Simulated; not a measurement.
# Photoemission of a BP sheet with a substitutional Al in every 14 sites, part 5 of 5

Wanted: the XPS lines and the band structure of a BP sheet with a substitutional Al in every 14 sites.

DFT, PBEsol, plane-wave PAW, default files, scalar-relativistic.

So far, gap on the k-mesh (eV): step 2 (the plain sheet) 0.868.

In doubt: the core-hole state may not be the lowest (step 5), which bears on core levels.

## 5. Core holes

XPS shifts tell sites apart. Each chosen atom gets a core hole in a self-consistent pass of its own.

Contents of input.yaml:

```yaml
crystal:
  lattice:
    - [8.025, 2.7799415461, 0.0]
    - [-6.42, 5.5598830923, 0.0]
    - [0.0, 0.0, 14.6191390323]
  atoms:
    - { symbol: Al_h, position: [0.0959731234, 0.6184743222, 0.4849142167], spin: 0.3 }
    - { symbol: P_h, position: [0.2329609449, 0.0528827756, 0.4841560881] }
    - { symbol: B_h, position: [0.0419423096, 0.8245890597, 0.484606092], spin: 0.3 }
    - { symbol: P, position: [0.8061595278, 0.7612709014, 0.4832856147] }
    - { symbol: B, position: [0.1961189979, 0.2474318651, 0.4836760522] }
    - { symbol: B_h, position: [0.7626566166, 0.9518187049, 0.4827460129] }
    - { symbol: B, position: [0.3561169728, 0.6724752132, 0.4851172382], spin: 0.3 }
    - { symbol: P_h, position: [0.5285815387, 0.9082697969, 0.4834636168] }
    - { symbol: B, position: [0.6248280822, 0.5183247981, 0.4833419822] }
    - { symbol: P, position: [0.6615719198, 0.3210108892, 0.4826100317] }
    - { symbol: B, position: [0.4670253249, 0.0896346142, 0.4835259626] }
    - { symbol: P, position: [0.3934456287, 0.4814934272, 0.4841357818] }
    - { symbol: P, position: [0.953199064, 0.1858774859, 0.4828251239] }
    - { symbol: B, position: [0.8898894607, 0.3583633115, 0.4826903952], spin: 0.3 }
magnetization:
  spin_polarized: true
kpoints:
  mp_grid: { grid: [6, 6, 1] }
scf:
  occupations: { method: fermi_dirac, width: 0.03 }
  n_extra_bands: 12
hamiltonian:
  xc: pbesol
  pseudopotentials: { kind: paw }
output:
  forces: true
  write_potential: true
  volumetric_format: []
  core_levels:
    shells: { Al_h: "2p", B_h: "1s", P_h: "2p" }
    counted_from: conduction_bottom
efield:
  axis: 3
  dipole_correction: true
```

Command:

```sh
> dft run input.yaml --threads 8 --pin off --max-ram 12288MiB --backend cpu --events-out ev --progress --plain --runs-dir out
```

Numbers of over 12 decimals in the logs are rounded to 6 here.

Output:

```text
[...]
Crystal: 14 atoms, lattice volume = 913.189 Å³
Basis set: ecut = 420 eV, 17899 PW (Γ), exchange–correlation on 120×120×200 points (8 copies of the dense FFT grid, shifted against one another)
Bands: 39, of which v1, the nominal top of the filled ones, is band 27 counted from 1 (26 counted from 0)
Symmetry: 1 space group operations
k-points: 20 of 36 (time reversal used)
[...]
Starting moments: Σ|m| = 1.2 μB on 4 of 14 sites
[...]
SCF iter   1: F=—  HF=-6037.438153 eV  |F-HF|=—  |Δ(HF+E_count)|=         —  Δρ=2.27e-2 (↑2.08e-2 ↓2.27e-2)  dr2=2.26e1  dr2_m=4.43e-2  M=0.019 μB ∫|m|=0.332 μB  β_m=0.30  ethr=3.10e-3  p=0.000 e·Å  D=2.26e-8 V/Å  ΔV_dip=-0.00 eV  dr2_dipole=3.15e-6  V_vac-E_F(+/−)=7.75/7.75 eV  ⟨swp⟩=11.4  Hψ=10753  notcnv=0  defer=4
[...]
SCF iter  17: F=-6029.416159 eV  HF=-6029.416159 eV  |F-HF|=5.64e-11  |Δ(HF+E_count)|=  3.74e-10  Δρ=6.35e-8 (↑6.35e-8 ↓5.80e-8)  dr2=1.16e-11  dr2_m=2.97e-11  M=-0.000 μB ∫|m|=0.000 μB  ethr=1.00e-12  p=0.003 e·Å  D=5.83e-4 V/Å  ΔV_dip=-0.01 eV  dr2_dipole=6.94e-16  V_vac-E_F(+/−)=5.13/5.14 eV  ⟨swp⟩=5.8  Hψ=8540  notcnv=0
SCF 1 converged in 17 iterations: F = -6029.416159 eV  dr2 = 1.16e-11
[...]
── core hole 1/5: 2p of Al_h 0 ──
── 2p of Al_h 0: 71.163 eV over the cell without the hole, in 11 iterations ──
── core hole 2/5: 2p of P_h 1 ──
── 2p of P_h 1: 128.702 eV over the cell without the hole, in 11 iterations ──
── core hole 3/5: 1s of B_h 2 ──
── 1s of B_h 2: 184.761 eV over the cell without the hole, in 13 iterations ──
── core hole 4/5: 1s of B_h 5 ──
── 1s of B_h 5: 185.783 eV over the cell without the hole, in 13 iterations ──
── core hole 5/5: 2p of P_h 7 ──
── 2p of P_h 7: 128.677 eV over the cell without the hole, in 11 iterations ──
SCF converged after 17 iterations
Magnetization: -0.0000 μB (27.0000 up, 27.0000 down)
Absolute magnetization: 0.0000 μB (∫|ρ↑−ρ↓|, with the PAW one-centre terms)
[...]
Per-site moments (μB) at R_I (Å): [(2.88565958996008e-7, 0.833008), (-3.0508337773712296e-7, 0.743150), (-2.1016656498172046e-7, 0.740504), (-1.8525048233274162e-7, 0.740504), (6.584634825001655e-7, 0.754431), (3.3119767934644087e-7, 0.755376), (-2.1010786147757268e-7, 0.740558), (-1.856090767530371e-7, 0.740558), (6.582007168081403e-7, 0.754425), (-3.0490301866398974e-7, 0.743130), (6.580898279296e-7, 0.754410), (-3.0520547627208135e-7, 0.743159), (-1.856916541728974e-7, 0.740512), (-2.0902872505049594e-7, 0.740512)]
Free energy (F): -6029.416159 eV
[...]
Internal energy: -6029.416145 eV  (E = F + TS)
E sigma→0 (E₀):  -6029.416152 eV
Entropy (-TS):   -0.000014 eV (-0.001 meV/atom)
Fermi energy:    -2.712698 eV
Dipole field:    D = 0.000583 V/Å  (p = 0.002941 e·Å, saw-weighted, corrected)
Work function:   Φ+ = 5.1312 eV   Φ− = 5.1397 eV
[...]
--- Forces (eV/Å), atoms counted from 1 ---
  atom   1  Al_h     0.00066268     0.00084701    -0.00565847
  atom   2  P_h     -0.01860131    -0.01408189    -0.00151047
  atom   3  B_h     -0.00364164     0.00075155    -0.00304683
  atom   4  P        0.00585109     0.01435603     0.00272525
  atom   5  B        0.00930329    -0.00669568     0.00128898
  atom   6  B_h     -0.00130437    -0.00187125     0.00472264
  atom   7  B        0.00248134     0.00599722    -0.00366077
  atom   8  P_h      0.01158692    -0.01162228     0.00093492
  atom   9  B       -0.01243935    -0.00345626     0.00087644
  atom  10  P        0.01985459    -0.00641804    -0.00174891
  atom  11  B        0.00153061     0.00968012     0.00543418
  atom  12  P       -0.00459376     0.02136463     0.00018614
  atom  13  P       -0.01416957    -0.00340259     0.00015373
  atom  14  B        0.00347956    -0.00544844    -0.00069662
  max |Σ_I F_I| component: 2.13e-7 eV/Å
--- Band table (eV; the first three rows and the last of 40) ---
  k-point 0 ↑: bands = [... 23 lower, -4.3514, -4.3512, -2.9877, -2.9871, -2.4783, 0.4507, 0.4510, 0.4532, ... 8 higher]
  k-point 1 ↑: bands = [... 23 lower, -4.0361, -3.8842, -3.1222, -3.0322, -2.3306, -0.3382, 0.0246, 0.5126, ... 8 higher]
  k-point 2 ↑: bands = [... 23 lower, -3.6290, -3.3743, -3.2880, -3.1081, -2.0548, -0.9173, -0.5448, 0.0633, ... 8 higher]
  k-point 19 ↓: bands = [... 23 lower, -3.4101, -3.3495, -3.1467, -3.1406, -2.0051, -1.0013, -0.7801, -0.2696, ... 8 higher]
--- Core levels from the conduction bottom, as differences alone (as output.core_levels.counted_from types it; a hole's nearest image at 8.5 Å) ---
  atom         alike  shell      binding/eV   shift/eV difference/eV images/eV   SCF
  Al_h 0           1     2p               –     +0.000        71.163         –    11
  P_h 1            1     2p               –     +0.000       128.702         –    11
  B_h 2            1     1s               –     +0.000       184.761         –    13
  B_h 5            1     1s               –     +1.021       185.783         –    13
  P_h 7            1     2p               –     -0.025       128.677         –    11
  the dataset of Al_h with a 2p hole: scattering error 0.001 eV (0.004 eV in the local channel); free atom: scalar-relativistic, large and small components
  the two lines of Al_h's 2p: 2p1/2 +0.276 eV and 2p3/2 -0.138 eV off its levels, 1 : 2 in strength
  the dataset of P_h with a 2p hole: scattering error 0.002 eV (0.000 eV in the local channel); free atom: scalar-relativistic, large and small components
  the two lines of P_h's 2p: 2p1/2 +0.581 eV and 2p3/2 -0.291 eV off its levels, 1 : 2 in strength
  the dataset of B_h with a 1s hole: scattering error 0.000 eV (0.000 eV in the local channel); free atom: scalar-relativistic, large and small components
  Al_h 0 2p: seeded_moment_not_kept, stability_check_not_made
  B_h 2 1s: stability_check_not_made
  B_h 5 1s: stability_check_not_made
```

Wall time 15 min (8 threads of Arm Neoverse N1, shared host); peak memory 3 GiB.

Each level is the free energy with the hole less that without it. The electron stays in the lowest empty state, so these are excitation energies, not binding energies. The hole's nearest image is 8.5 Å away.

| atom | region | shell | level (eV) | shift (eV) | potential at nucleus, shift (V) | j lines (eV) | doubts |
| --- | --- | --- | --- | --- | --- | --- | --- |
| Al1 | centre | 2p | 71.16 | - | +0.00 | 71.44 / 71.02 | seeded moment not kept, stability check not made |
| P2 | next shell | 2p | 128.70 | +0.02 | +0.02 | 129.28 / 128.41 | - |
| B3 | centre | 1s | 184.76 | -1.02 | -0.76 | - | stability check not made |
| B6 | far | 1s | 185.78 | +0.00 | +0.00 | - | stability check not made |
| P8 | next shell | 2p | 128.68 | +0.00 | +0.00 | 129.26 / 128.39 | - |

Levels of p, d and f shells are means over their two j lines, weighted by degeneracy; the splitting comes from the atom's own solve. Shifts count from the last listed atom of each element. With the electron kept in the cell, its attraction to the hole differs by site and enters these shifts. A higher potential at the nucleus binds core electrons more tightly, so that column is a rough initial-state shift.

The P 2p lines of the listed atoms alone (other atoms of the cell aren't counted), as Gaussians 0.5 eV wide, no depth weighting. Table of intensity by P 2p level; read off at these points:

P 2p level (eV), intensity (%) and a bar:
```
   127.40          0 
   127.50          0 
   127.60          0 
   127.70          0 
   127.80          2 #
   127.90          6 ##
   128.00         17 #####
   128.10         37 ###########
   128.20         65 ###################
   128.30         90 ###########################
   128.40        100 ##############################
   128.50         89 ###########################
   128.60         64 ###################
   128.70         38 ###########
   128.80         21 ######
   128.90         17 #####
   129.00         24 #######
   129.10         37 ###########
   129.20         47 ##############
   129.27         50 ###############
   129.30         50 ###############
   129.40         42 ############
   129.50         28 ########
   129.60         15 #####
   129.70          7 ##
   129.80          2 #
   129.90          1 
   130.00          0 
   130.10          0 
   130.20          0
```

The B 1s lines of the listed atoms alone (other atoms of the cell aren't counted), as Gaussians 0.8 eV wide, no depth weighting. Table of intensity by B 1s level; read off at these points:

```csv
B 1s level (eV),intensity (%)
183.30,0.00953
183.40,0.0323
183.50,0.101
183.60,0.287
183.70,0.751
183.80,1.80
183.90,3.97
184.00,8.03
184.10,14.9
184.20,25.3
184.30,39.3
184.40,56.2
184.50,73.6
184.60,88.5
184.70,97.9
184.78,100.0
184.80,99.7
184.90,94.3
185.00,84.2
185.10,73.3
185.20,65.7
185.30,64.2
185.40,69.3
185.50,79.2
185.60,90.3
185.70,98.2
185.77,100.0
185.80,99.6
185.90,93.5
186.00,80.7
186.10,63.9
186.20,46.5
186.30,31.0
186.40,19.0
186.50,10.6
186.60,5.48
186.70,2.58
186.80,1.12
186.90,0.444
187.00,0.161
187.10,0.0538
187.20,0.0164
```

The starting moments have collapsed: the run ends non-magnetic.

## 6. Maps in the surface zone

Analysers record intensity over the zone at fixed energy, so the same weights are taken on a square grid of wave vectors.

Contents of input.yaml:

```yaml
crystal:
  lattice:
    - [8.025, 2.7799415461, 0.0]
    - [-6.42, 5.5598830923, 0.0]
    - [0.0, 0.0, 14.6191390323]
  atoms:
    - { symbol: Al, position: [0.0959731234, 0.6184743222, 0.4849142167], spin: 0.3 }
    - { symbol: P, position: [0.2329609449, 0.0528827756, 0.4841560881] }
    - { symbol: B, position: [0.0419423096, 0.8245890597, 0.484606092], spin: 0.3 }
    - { symbol: P, position: [0.8061595278, 0.7612709014, 0.4832856147] }
    - { symbol: B, position: [0.1961189979, 0.2474318651, 0.4836760522] }
    - { symbol: B, position: [0.7626566166, 0.9518187049, 0.4827460129] }
    - { symbol: B, position: [0.3561169728, 0.6724752132, 0.4851172382], spin: 0.3 }
    - { symbol: P, position: [0.5285815387, 0.9082697969, 0.4834636168] }
    - { symbol: B, position: [0.6248280822, 0.5183247981, 0.4833419822] }
    - { symbol: P, position: [0.6615719198, 0.3210108892, 0.4826100317] }
    - { symbol: B, position: [0.4670253249, 0.0896346142, 0.4835259626] }
    - { symbol: P, position: [0.3934456287, 0.4814934272, 0.4841357818] }
    - { symbol: P, position: [0.953199064, 0.1858774859, 0.4828251239] }
    - { symbol: B, position: [0.8898894607, 0.3583633115, 0.4826903952], spin: 0.3 }
magnetization:
  spin_polarized: true
kpoints:
  mp_grid: { grid: [6, 6, 1] }
scf:
  occupations: { method: fermi_dirac, width: 0.03 }
  n_extra_bands: 14
hamiltonian:
  xc: pbesol
  pseudopotentials: { kind: paw }
output:
  forces: true
  write_potential: true
  volumetric_format: []
  eigenstates:
    kpoints:
      - [-0.4092435, 0.1917854, 0.0]
      - [-0.2303052, 0.0486349, 0.0]
      - [-0.051367, -0.0945158, 0.0]
      - [0.1275716, -0.2376664, 0.0]
      - [0.3065098, -0.3808171, 0.0]
      - [0.485448, 0.4760322, 0.0]
      # [... 213 more points ...]
      - [-0.1789382, 0.1431507, 0.0]
      - [0.0, 0.0, 0.0]
    e_range: [-3.0, 1.5]
    unfold: { supercell_matrix: [[3, 1, 0], [-1, 2, 0], [0, 0, 1]] }
efield:
  axis: 3
  dipole_correction: true
```

Output:

```text
[...]
Crystal: 14 atoms, lattice volume = 913.189 Å³
Basis set: ecut = 420 eV, 17899 PW (Γ), exchange–correlation on 120×120×200 points (8 copies of the dense FFT grid, shifted against one another)
Bands: 41, of which v1, the nominal top of the filled ones, is band 27 counted from 1 (26 counted from 0)
Symmetry: 1 space group operations
k-points: 20 of 36 (time reversal used)
[...]
Starting moments: Σ|m| = 1.2 μB on 4 of 14 sites
[...]
SCF iter   1: F=—  HF=-6037.438347 eV  |F-HF|=—  |Δ(HF+E_count)|=         —  Δρ=2.27e-2 (↑2.08e-2 ↓2.27e-2)  dr2=2.26e1  dr2_m=4.43e-2  M=0.019 μB ∫|m|=0.332 μB  β_m=0.30  ethr=3.10e-3  p=0.000 e·Å  D=2.26e-8 V/Å  ΔV_dip=-0.00 eV  dr2_dipole=3.10e-6  V_vac-E_F(+/−)=7.75/7.75 eV  ⟨swp⟩=10.1  Hψ=10783  notcnv=0  defer=21
[...]
SCF iter  17: F=-6029.416159 eV  HF=-6029.416159 eV  |F-HF|=7.28e-11  |Δ(HF+E_count)|=  4.66e-10  Δρ=7.19e-8 (↑7.19e-8 ↓6.83e-8)  dr2=1.48e-11  dr2_m=3.95e-11  M=-0.000 μB ∫|m|=0.000 μB  ethr=1.00e-12  p=0.003 e·Å  D=5.83e-4 V/Å  ΔV_dip=-0.01 eV  dr2_dipole=2.14e-15  V_vac-E_F(+/−)=5.13/5.14 eV  ⟨swp⟩=7.2  Hψ=7984  notcnv=0
SCF 1 converged in 17 iterations: F = -6029.416159 eV  dr2 = 1.48e-11
[...]
SCF converged after 17 iterations
Magnetization: -0.0000 μB (27.0000 up, 27.0000 down)
Absolute magnetization: 0.0000 μB (∫|ρ↑−ρ↓|, with the PAW one-centre terms)
[...]
Per-site moments (μB) at R_I (Å): [(3.2802018323099396e-7, 0.833008), (-3.48635341145324e-7, 0.743150), (-2.6238974479107957e-7, 0.740504), (-2.1824602042517822e-7, 0.740504), (7.656602129869144e-7, 0.754431), (4.1075750184196255e-7, 0.755376), (-2.6207539463920404e-7, 0.740558), (-2.1851920989114975e-7, 0.740558), (7.654867575350583e-7, 0.754425), (-3.485969936128197e-7, 0.743130), (7.650724691106093e-7, 0.754410), (-3.488011786722354e-7, 0.743159), (-2.186567368110831e-7, 0.740512), (-2.6114169364547327e-7, 0.740512)]
Free energy (F): -6029.416159 eV
[...]
Internal energy: -6029.416145 eV  (E = F + TS)
E sigma→0 (E₀):  -6029.416152 eV
Entropy (-TS):   -0.000014 eV (-0.001 meV/atom)
Fermi energy:    -2.712698 eV
Dipole field:    D = 0.000583 V/Å  (p = 0.002941 e·Å, saw-weighted, corrected)
Work function:   Φ+ = 5.1312 eV   Φ− = 5.1397 eV
[...]
--- Forces (eV/Å), atoms counted from 1 ---
  atom   1  Al     0.00066269     0.00084702    -0.00565847
  atom   2  P     -0.01860096    -0.01408198    -0.00151046
  atom   3  B     -0.00364152     0.00075144    -0.00304682
  atom   4  P      0.00585127     0.01435622     0.00272526
  atom   5  B      0.00930292    -0.00669502     0.00128901
  atom   6  B     -0.00130436    -0.00187125     0.00472265
  atom   7  B      0.00248118     0.00599716    -0.00366077
  atom   8  P      0.01158698    -0.01162254     0.00093493
  atom   9  B     -0.01243858    -0.00345628     0.00087645
  atom  10  P      0.01985451    -0.00641768    -0.00174890
  atom  11  B      0.00153021     0.00967947     0.00543421
  atom  12  P     -0.00459405     0.02136437     0.00018615
  atom  13  P     -0.01416981    -0.00340252     0.00015374
  atom  14  B      0.00347960    -0.00544827    -0.00069659
  max |Σ_I F_I| component: 3.75e-7 eV/Å
--- Band table (eV; the first three rows and the last of 40) ---
  k-point 0 ↑: bands = [... 23 lower, -4.3514, -4.3512, -2.9877, -2.9871, -2.4783, 0.4507, 0.4510, 0.4532, ... 10 higher]
  k-point 1 ↑: bands = [... 23 lower, -4.0361, -3.8842, -3.1222, -3.0322, -2.3306, -0.3382, 0.0246, 0.5126, ... 10 higher]
  k-point 2 ↑: bands = [... 23 lower, -3.6290, -3.3743, -3.2880, -3.1081, -2.0548, -0.9173, -0.5448, 0.0633, ... 10 higher]
  k-point 19 ↓: bands = [... 23 lower, -3.4101, -3.3495, -3.1467, -3.1406, -2.0051, -1.0013, -0.7801, -0.2696, ... 10 higher]
```

Run time: 12 min. Hardware: 8 threads; peak memory 8.8 GiB.

A(k, E = +0.00 eV), total over kx and ky. Zero: valence-band maximum; centre [0, 0, 0]; axes [1, 0, 0], [0, 1, 0].

Values in eV⁻¹, 12 rows by 16 columns, each cell a mean:
```
0.50 0.35 0.54 1.05 0.68 0.65 0.58 0.48 0.45 0.51 0.52 0.95 0.72 0.50 0.55 0.58
0.51 0.44 0.42 0.80 0.92 0.80 0.76 0.65 0.69 0.87 0.87 0.90 0.91 0.40 0.39 0.49
0.55 0.51 0.50 0.81 0.85 0.46 0.52 0.47 0.43 0.45 0.52 0.59 0.96 0.62 0.37 0.51
0.37 0.46 0.56 0.76 0.42 0.34 0.50 0.58 0.51 0.39 0.50 0.52 0.54 0.64 0.44 0.55
0.49 0.93 0.67 0.46 0.47 0.57 0.76 1.11 1.12 0.76 0.62 0.46 0.43 0.87 0.65 0.48
0.89 0.85 0.51 0.50 0.53 0.71 1.59 3.34 3.34 1.59 0.71 0.42 0.35 0.67 0.96 0.88
0.88 0.96 0.67 0.35 0.42 0.71 1.59 3.34 3.34 1.59 0.71 0.53 0.50 0.51 0.85 0.89
0.48 0.65 0.87 0.43 0.46 0.62 0.76 1.12 1.11 0.76 0.57 0.47 0.46 0.67 0.93 0.49
0.55 0.44 0.64 0.54 0.52 0.50 0.39 0.51 0.58 0.50 0.34 0.42 0.76 0.56 0.46 0.37
0.51 0.37 0.62 0.96 0.59 0.52 0.45 0.43 0.47 0.52 0.46 0.85 0.81 0.50 0.51 0.55
0.49 0.39 0.40 0.91 0.90 0.87 0.87 0.69 0.65 0.76 0.80 0.92 0.80 0.42 0.44 0.51
0.58 0.55 0.50 0.72 0.95 0.52 0.51 0.45 0.48 0.58 0.65 0.68 1.05 0.54 0.35 0.50
```
Columns: kx (Å⁻¹) from -1.40 to 1.40; rows upwards: ky (Å⁻¹) from -1.40 to 1.40.

A(k, E = -0.50 eV), total over kx and ky. Zero: valence-band maximum; centre [0, 0, 0]; axes [1, 0, 0], [0, 1, 0].

Ten even steps from '_' (0.13 eV⁻¹) to '@' (2.91 eV⁻¹):
```
......==--%%**::......____..**==--::____..
..____==::....++++==**++--##....==..______
______::::....::::==@@==::::....::--____..
______..==....##::--==--++**....::++__....
..____----++**______........--%%::--......
....::**----..______....______..==**::..__
....**@@**....______....________++@@++____
..==::++..........::::::..____..::++--..__
**==----____..::::::::::::........==--%%==
....==..______::::::..::::::..____++::....
....::--______::::......::::______--::....
....::++____..::::::..::::::______..==....
==%%--==........::::::::::::..____----==**
__..--++::..____..::::::..........++::==..
____++@@++________....______....**@@**....
__..::**==..______....______..----**::....
......--::%%--........______**++----____..
....__++::....**++--==--::##....==..______
..____--::....::::==@@==::::....::::______
______..==....##--++**==++++....::==____..
..____::--==**..____......::**%%--==......
```
Columns: kx (Å⁻¹) from -1.40 to 1.40; rows upwards: ky (Å⁻¹) from -1.40 to 1.40.

Edge weights, by row:

```csv
state (among the solved points),E (eV),k1,k2,k3,weight
valence top,0,0,0,0,0.673
valence top,0,0.7143,0.8571,0,0.075
valence top,0,0.2857,0.1429,0,0.075
valence top,0,0.8571,0.4286,0,0.044
conduction bottom,0.509,0.8571,0.4286,0,0.16
conduction bottom,0.509,0.1429,0.5714,0,0.16
conduction bottom,0.509,0.2857,0.1429,0,0.16
conduction bottom,0.509,0.7143,0.8571,0,0.16
```

In the map at +0.00 eV the intensity peaks 0.00 Å⁻¹ from the map's centre (the map runs past the first zone), and 2 % of the points pass 30 % of that peak; the grid step of 0.14 Å⁻¹ is coarse against sharp contours.

## 7. Summary of results

```json
{
 "ionisation potential": "5.41 eV",
 "electron affinity (Kohn–Sham)": "4.90 eV",
 "P core shifts among the listed atoms, from the last listed one": "+0.00 to +0.02 eV",
 "B core shifts among the listed atoms, from the last listed one": "-1.02 to +0.00 eV"
}
```

In words: The valence top of a BP sheet with a substitutional Al in every 14 sites lies 5.41 eV below the vacuum and the lowest empty level 4.90 eV. Core shifts: P +0.00 to +0.02 eV; B -1.02 to +0.00 eV. Among the sites run, the most bound B 1s level is that of B6 (far), bonded to 3 P; the least bound, 1.02 eV shallower, that of B3 (centre), bonded to 2 P and 1 Al. These are excitation energies with the electron kept in the cell, so its attraction to the hole, which differs by site, enters the order. At 21.2 eV the valence spectrum has its highest listed peaks within 10.8 eV at 0.2 eV (B 2p), 1.3 eV (B 2p), 2.1 eV (B 2p), 3.1 eV (B 2p) and 4.3 eV (B 2p). At 1486.7 eV the valence spectrum has its highest listed peaks within 13 eV at 2.1 eV (P 3p), 3.1 eV (P 3p), 10.5 eV (P 3s), 11.6 eV (P 3s) and 12.6 eV (P 3s). The shell named is the one with most of the intensity, cross sections included, not always the one with most states there. In the main run, from 1486.7 eV towards hard X-rays the P 3s share grows by 23 points, as its cross section falls more slowly with photon energy than those of the shells it gains on. The affinity uses the Kohn–Sham gap, which is too small, so the true affinity is lower and the true ionisation potential usually higher.

[Logs are printed without paths, hosts, clocks, repeated set-up lines and the standing remarks that a program may print on its own settings, such as how far it seeks lower states.]

[Hosts, paths, dates, database ids (printed as entryN), source tags and the programs' standing remarks are cut or masked in the printed files.]

[Maps of the electrostatic potential energy from the program leave out the sawtooth potential of an applied field or a dipole correction, so their vacuum need not be flat; work functions include it.]
